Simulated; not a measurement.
# Quasiparticle gap of AlP (honeycomb monolayer), part 2 of 2

Wanted: the gap of AlP (honeycomb monolayer) with a many-body correction, and the time that it takes.

LDA, then G0W0 on it, plane waves, PAW. Known limits of the many-body steps: finite bands, screening cutoff and k mesh; no spin-orbit coupling in G0W0; screening cutoff under 40 eV in some runs; crude mesh.

So far. Step 2 (The LDA band structure): Over mesh and path the gap is 2.271 eV, from k = (0.333, 0.333, 0.000) to k = (0.500, 0.000, 0.000). The least direct gap found is 2.597 eV, at k = (0.500, 0.000, 0.000). The program's warnings for this run: xc potential rough in thin density.

In doubt: masses and optical values from hybrid runs of this build are listed as unsure (in some of the runs), which bears on the screening that GW takes from such a start.

## Step 3: One-shot GW

G0W0 replaces the xc potential by a self-energy built once from the orbitals of the start. Levels are corrected in the window of bands that the input names, at points of the mesh.

This step: G0W0 on LDA, plane waves, PAW; PAW set soft_1.

The input, input.yaml:

```yaml
crystal:
  lattice:
    - [3.8935174208, 0.0, 0.0]
    - [-1.9467587104, 3.3718849965, 0.0]
    - [0.0, 0.0, 23.2]
  atoms:
    - { symbol: Al, position: [0.3333333333, 0.6666666667, 0.4996058918] }
    - { symbol: P, position: [0.6666666667, 0.3333333333, 0.5003941082] }
  periodic: [true, true, false]
kpoints:
  mp_grid: { grid: [6, 6, 1] }
hamiltonian:
  xc: lda
  pseudopotentials: { kind: paw, paw: { folder: soft_1 }, xc_functional: pbe }
scf:
  occupations: { method: fixed }
  convergence: { dr2_threshold: 1.0e-10 }
gw:
  n_empty_bands: 590
  ecut_chi: 90.0
  qp_bands: [v2, c2]
  qp_kpoints: band_edges
  screening: { model: contour_deformation }
```

On the command line:

```bash
$ dft run input.yaml --threads 4 --pin off --max-ram 17510MiB --backend cpu --events-out ev --progress --plain --runs-dir out
```

Numbers of over 12 decimals in the logs are rounded to 6 here.

Output:

```text
[...]
Crystal: 2 atoms, lattice volume = 304.581 Å³
Basis set: ecut = 420 eV, 6005 PW (Γ)
Bands: 8, of which v1, the nominal top of the filled ones, is band 4 counted from 1 (3 counted from 0)
Symmetry: 6 space group operations
[...]
k-points: 7 of 36 (time reversal used)
[...]
SCF iter   1: F=—  HF=-1239.555542 eV  |F-HF|=—  |Δ(HF+E_count)|=         —  Δρ=2.02e-2  dr2=2.26e0  ethr=3.10e-3  ⟨swp⟩=7.7  Hψ=525  notcnv=0  defer=10
[...]
SCF iter  11: F=-1238.761194 eV  HF=-1238.761194 eV  |F-HF|=2.64e-11  |Δ(HF+E_count)|=  1.25e-10  Δρ=1.19e-7  dr2=4.40e-11  ethr=1.25e-12  ⟨swp⟩=11.4  Hψ=462  notcnv=0
SCF 1 converged in 11 iterations: F = -1238.761194 eV  dr2 = 4.40e-11
[...]
NSCF: frozen V_eff on 7 k-points
G₀W₀ screening: q 1/7
[... further progress lines ...]
SCF converged after 11 iterations
Free energy (F): -1238.761194 eV
[...]
Internal energy: -1238.761194 eV  (E = F + TS)
E sigma→0 (E₀):  -1238.761194 eV
Fermi energy:    -5.541864 eV
[...]
--- Band table (eV; the first three rows and the last of 7) ---
[...]
° read free of the cell's end (the report's vacuum.weakly_bound_levels)
--- G₀W₀: contour deformation, 6 samples at zero and on the imaginary axis and 2 off it, 36 q-points, 590 empty bands' worth ---
  eigenvalues of the whole cell's RPA ε∞ on this k-mesh (on a slab, of 1 + 4πα/V) = 1.1202, 2.2427, 2.2427; static W/v taken at q = 0 is 0.642636
  gw.qp_kpoints: band_edges: 6 of 7 stored k-points solved, in 1 pass; an edge of the gap read off the rows below is read off those points alone
    valence top: of the k-points left out ik 4 came nearest to being solved in a further pass, in band 4 (counted from 1, as in the quasiparticle table): it holds the edge there only if its correction is more favourable than any solved in that band by at least 1.156 eV; those differ by 0.057 eV
    conduction bottom: of the k-points left out ik 4 came nearest to being solved in a further pass, in band 6 (counted from 1, as in the quasiparticle table): it holds the edge there only if its correction is more favourable than any solved in that band by at least 1.633 eV; those differ by 0.326 eV
    ik  band        ε_KS         Σx   Σc(E_QP)       V_xc       Z   E_QP_lin       E_QP  E_QP is
     0     3     -6.4659   -16.4104     1.3774   -14.1873  0.7305    -7.3313    -7.3117  root
     0     4     -6.4659   -16.4104     1.3774   -14.1873  0.7305    -7.3313    -7.3117  root
     0     5     -3.1387    -7.0535    -3.4591   -11.4358  0.7561    -2.1913    -2.2154  root
     0     6     -1.0817    -2.5924    -2.3227    -5.4930  0.8147    -0.4960    -0.5039  root
     1     3     -7.2558   -13.3536     2.0199   -10.4265  0.6841    -8.2137    -8.1629  root
     1     4     -6.7904   -16.2771     1.4750   -13.9461  0.7265    -7.6677    -7.6464  root
     1     5     -2.4171    -6.3422    -3.5804   -10.8152  0.7494    -1.4990    -1.5245  root
     1     6     -1.2172    -3.7427    -3.1169    -7.5700  0.7697    -0.4905    -0.5068  root
     2     3     -7.2924   -16.2349     1.6787   -13.6796  0.7193    -8.1941    -8.1691  root
     2     4     -6.4963   -13.3604     1.5544   -10.9029  0.7058    -7.4333    -7.3994  root
     2     5     -2.9576    -6.2452    -3.5904   -10.7701  0.7524    -1.9977    -2.0231  root
     2     6     -1.9112    -5.2653    -3.4932    -9.4929  0.7337    -1.1557    -1.1768  root
     3     3     -7.4985   -16.2495     1.7690   -13.5954  0.7163    -8.4097    -8.3836  root
     3     4     -5.8675   -13.8305     1.2986   -11.6410  0.7168    -6.7852    -6.7583  root
     3     5     -3.2706    -6.2458    -3.5025   -10.6779  0.7554    -2.3172    -2.3411  root
     3     6     -3.0129    -4.7629    -3.1541    -8.6373  0.7541    -2.2778    -2.2926  root
     5     3     -8.3134   -15.6699     2.0028   -12.8010  0.7008    -9.2113    -9.1795  root
     5     4     -5.9215   -13.6591     1.2818   -11.4914  0.7166    -6.8343    -6.8074  root
     5     5     -2.6723    -5.1042    -3.2946    -9.1258  0.7450    -1.9289    -1.9453  root
     5     6     -1.7142    -6.5046    -3.8920   -11.3007  0.7320    -0.7769    -0.8101  root
     6     3     -9.1429   -15.4258     2.4112   -12.1558  0.6779   -10.0417   -10.0018  root
     6     4     -5.5419   -14.1008     1.1636   -12.0598  0.7212    -6.4430    -6.4193  root
     6     5     -2.9439    -4.8687    -3.3291    -8.9289  0.7456    -2.1965    -2.2128  root
     6     6     -0.2781    -2.9276    -3.4184    -7.0203  0.7558     0.4212     0.3960  root
```

Wall time 4.1 min (4 threads of Arm Neoverse V2, shared host); peak memory 5.9 GiB; 16 min of CPU time.

Numbers from this step:

```
bands summed                                    : 594
plane waves in the screening matrix             : 533
q-points in the mesh                            : 36
G0W0 gap over the corrected points              : 4.078 eV
k of the valence top                            : 0.3333, 0.3333, 0
k of the conduction bottom                      : 0, -0.5, 0
starting gap on the mesh                        : 2.271 eV
Z at the valence top                            : 0.7212
Z at the conduction bottom                      : 0.7554
least direct G0W0 gap over the corrected points : 4.207 eV
```

Over 6 of 7 irreducible mesh points the G0W0 gap is 4.078 eV, from k = (0.333, 0.333, 0.000) to k = (0.000, -0.500, 0.000). The LDA gap of this run on the mesh is 2.271 eV. The two states that bound the G0W0 gap lie that far apart at the start, so the correction of the gap is 4.078 − 2.271 = +1.807 eV.

Labels follow the order of the start: v1 is the top filled band, c1 the lowest empty one; levels that stay degenerate share a row, the window can cut a multiplet, doubted levels are not marked in this list, bands outside the window were not corrected, and the list may be a part of the corrected levels. The levels before and after the correction (eV, zero at the valence-band top of each column):

|  | conduction bottom | valence top |
| --- | --- | --- |
| Kohn-Sham | 2.27 | 0.00 |
| G0W0 | 4.08 | 0.00 |

|  | level | occupation | energy (eV) |
| --- | --- | --- | --- |
| Kohn-Sham | (0 -0.5 0) v2 | 2 | -1.957 |
| Kohn-Sham | (0 -0.5 0) v1 | 2 | -0.326 |
| Kohn-Sham | (0 -0.5 0) c1 | 0 | 2.271 |
| Kohn-Sham | (0 -0.5 0) c2 | 0 | 2.529 |
| Kohn-Sham | (0.333 0.333 0) v2 | 2 | -3.601 |
| Kohn-Sham | (0.333 0.333 0) v1 | 2 | 0.000 |
| Kohn-Sham | (0.333 0.333 0) c1 | 0 | 2.598 |
| Kohn-Sham | (0.333 0.333 0) c2 | 0 | 5.264 |
| G0W0 | (0 -0.5 0) v2 | 2 | -1.964 |
| G0W0 | (0 -0.5 0) v1 | 2 | -0.339 |
| G0W0 | (0 -0.5 0) c1 | 0 | 4.078 |
| G0W0 | (0 -0.5 0) c2 | 0 | 4.127 |
| G0W0 | (0.333 0.333 0) v2 | 2 | -3.583 |
| G0W0 | (0.333 0.333 0) v1 | 2 | 0.000 |
| G0W0 | (0.333 0.333 0) c1 | 0 | 4.207 |
| G0W0 | (0.333 0.333 0) c2 | 0 | 6.815 |

The parts of the quasiparticle energy for the two states that bound the G0W0 gap, in eV on the run's own scale (QP = start + Σx + Σc − Vxc, with Σc at the quasiparticle energy):

| edge | k | band | start | Σx | Σc | Vxc | Z | QP |
| --- | --- | --- | --- | --- | --- | --- | --- | --- |
| valence top | (0.333, 0.333, 0.000) | 4 | −5.542 | −14.101 | 1.164 | −12.060 | 0.721 | −6.419 |
| conduction bottom | (0.000, -0.500, 0.000) | 5 | −3.271 | −6.246 | −3.502 | −10.678 | 0.755 | −2.341 |

## Step 4: Side by side

Each gap is the least one over the points named; times are wall times on shared hosts, not benchmarks. A G0W0 time includes the run's own self-consistent start. Rows marked * are further runs, not shown as steps, whose inputs differ from the G0W0 step on the same start in the columns given; solver thresholds can differ too. Symmetry makes (0.500, 0.000, 0.000) and (0.000, -0.500, 0.000) one point.

| level | mesh | files, cutoff | bands summed, screening | points | gap (eV) | valence top | conduction bottom | least direct gap (eV) | time |
| --- | --- | --- | --- | --- | --- | --- | --- | --- | --- |
| LDA | 6×6×1 | soft_1 PAW, 420 eV | - | mesh and path | 2.271 | (0.333, 0.333, 0.000) | (0.500, 0.000, 0.000) | 2.597 | 1.8 s |
| G0W0@LDA* | 6×6×1 | soft_1 PAW, 420 eV | 101, 27 eV | 6 of 7 irreducible mesh points | 3.933 | (0.333, 0.333, 0.000) | (0.000, -0.500, 0.000) | 4.021 | 11 s |
| G0W0@LDA* | 6×6×1 | soft_1 PAW, 420 eV | 278, 54 eV | 6 of 7 irreducible mesh points | 4.012 | (0.333, 0.333, 0.000) | (0.000, -0.500, 0.000) | 4.101 | 52 s |
| G0W0@LDA | 6×6×1 | soft_1 PAW, 420 eV | 594, 90 eV | 6 of 7 irreducible mesh points | 4.078 | (0.333, 0.333, 0.000) | (0.000, -0.500, 0.000) | 4.207 | 4.1 min |
| G0W0@LDA* | 6×6×1 | soft_1 PAW, 420 eV | 1088, 135 eV | 6 of 7 irreducible mesh points | 4.113 | (0.333, 0.333, 0.000) | (0.000, -0.500, 0.000) | 4.267 | 17 min |
| G0W0@LDA* | 3×3×1 | soft_1 PAW, 420 eV | 278, 54 eV | all 3 irreducible mesh points | 3.765 | (0.333, 0.333, 0.000) | (0.333, 0.333, 0.000) | 3.765 | 17 s |

## Step 5: Outcome

| Item | Value |
| --- | --- |
| LDA gap over mesh and path | 2.271 eV, from k = (0.333, 0.333, 0.000) to k = (0.500, 0.000, 0.000) |
| G0W0@LDA gap over 6 of 7 irreducible mesh points | 4.078 eV, from k = (0.333, 0.333, 0.000) to k = (0.000, -0.500, 0.000) |
| GW settings | 6×6×1 mesh, 590 empty bands, screening to 90 eV, PAW set soft_1 files |
| known limits | finite bands, screening cutoff and k mesh; no spin-orbit coupling in G0W0; screening cutoff under 40 eV in some runs; crude mesh |

What this shows: Over 6 of 7 irreducible mesh points the G0W0 gap is 4.078 eV, from k = (0.333, 0.333, 0.000) to k = (0.000, -0.500, 0.000). The LDA gap of this run on the mesh is 2.271 eV. The two states that bound the G0W0 gap lie that far apart at the start, so the correction of the gap is 4.078 − 2.271 = +1.807 eV. The valence state moves by −6.419 − (−5.542) = −0.877 eV and the conduction state by −2.341 − (−3.271) = +0.930 eV, on the run's own scale; with 101 bands the edge states move by −0.424 and +0.980 eV, so the split between the edges depends on the bands and cutoff. Both edges that LDA shows over mesh and path lie at k points where levels were corrected. Levels at other points were not corrected, so a lower G0W0 gap elsewhere in the zone is not ruled out. From 101 bands and 27 eV to 1088 bands and 135 eV the gap moves by 4.113 − 3.933 = +0.180 eV (rung by rung 3.933, 4.012, 4.078, 4.113 eV); bands and screening cutoff rise together, so their parts are not told apart. The states that bound the gap change along the series, so no limit is drawn and it is not known. With the 3×3×1 mesh in place of the 6×6×1 mesh and all else as in the G0W0@LDA row with 278 bands, the gap differs by 3.765 − 4.012 = −0.247 eV, and that of the start by 2.387 − 2.271 = +0.116 eV; an edge lies at another k point, so this need not be the shift of one pair of states. G0W0 on other starts in this series, not shown as steps and not all at these settings: 4.637 eV on HSE06 (6×6×1, soft_1 PAW, 278 bands, 54 eV). The G0W0 runs are scalar-relativistic. G0W0 is shown with one set of atomic data (soft_1 PAW), so the error from the files is not known here. A screening cutoff under 40 eV is crude: G0W0@LDA with 101 bands at 27 eV. The 3×3×1 mesh is crude for this cell: the images of its supercell lie only 12 Å apart.

[Paths, hosts, dates, memory and timing lines, banners, echoed tables and standing remarks are left out of the program output.]

[Logs are printed without paths, hosts, clocks, repeated set-up lines and the standing remarks that a program may print on its own settings, such as how far it seeks lower states.]

[Runs of the session that timed out or met a known fault of the program may be left out.]

[Cells called generated may have been cut or substituted from an entry of the Crystallography Open Database or the Materials Project.]

[Hosts, paths, dates, database ids (printed as entryN), source tags and the programs' standing remarks are cut or masked in the printed files.]
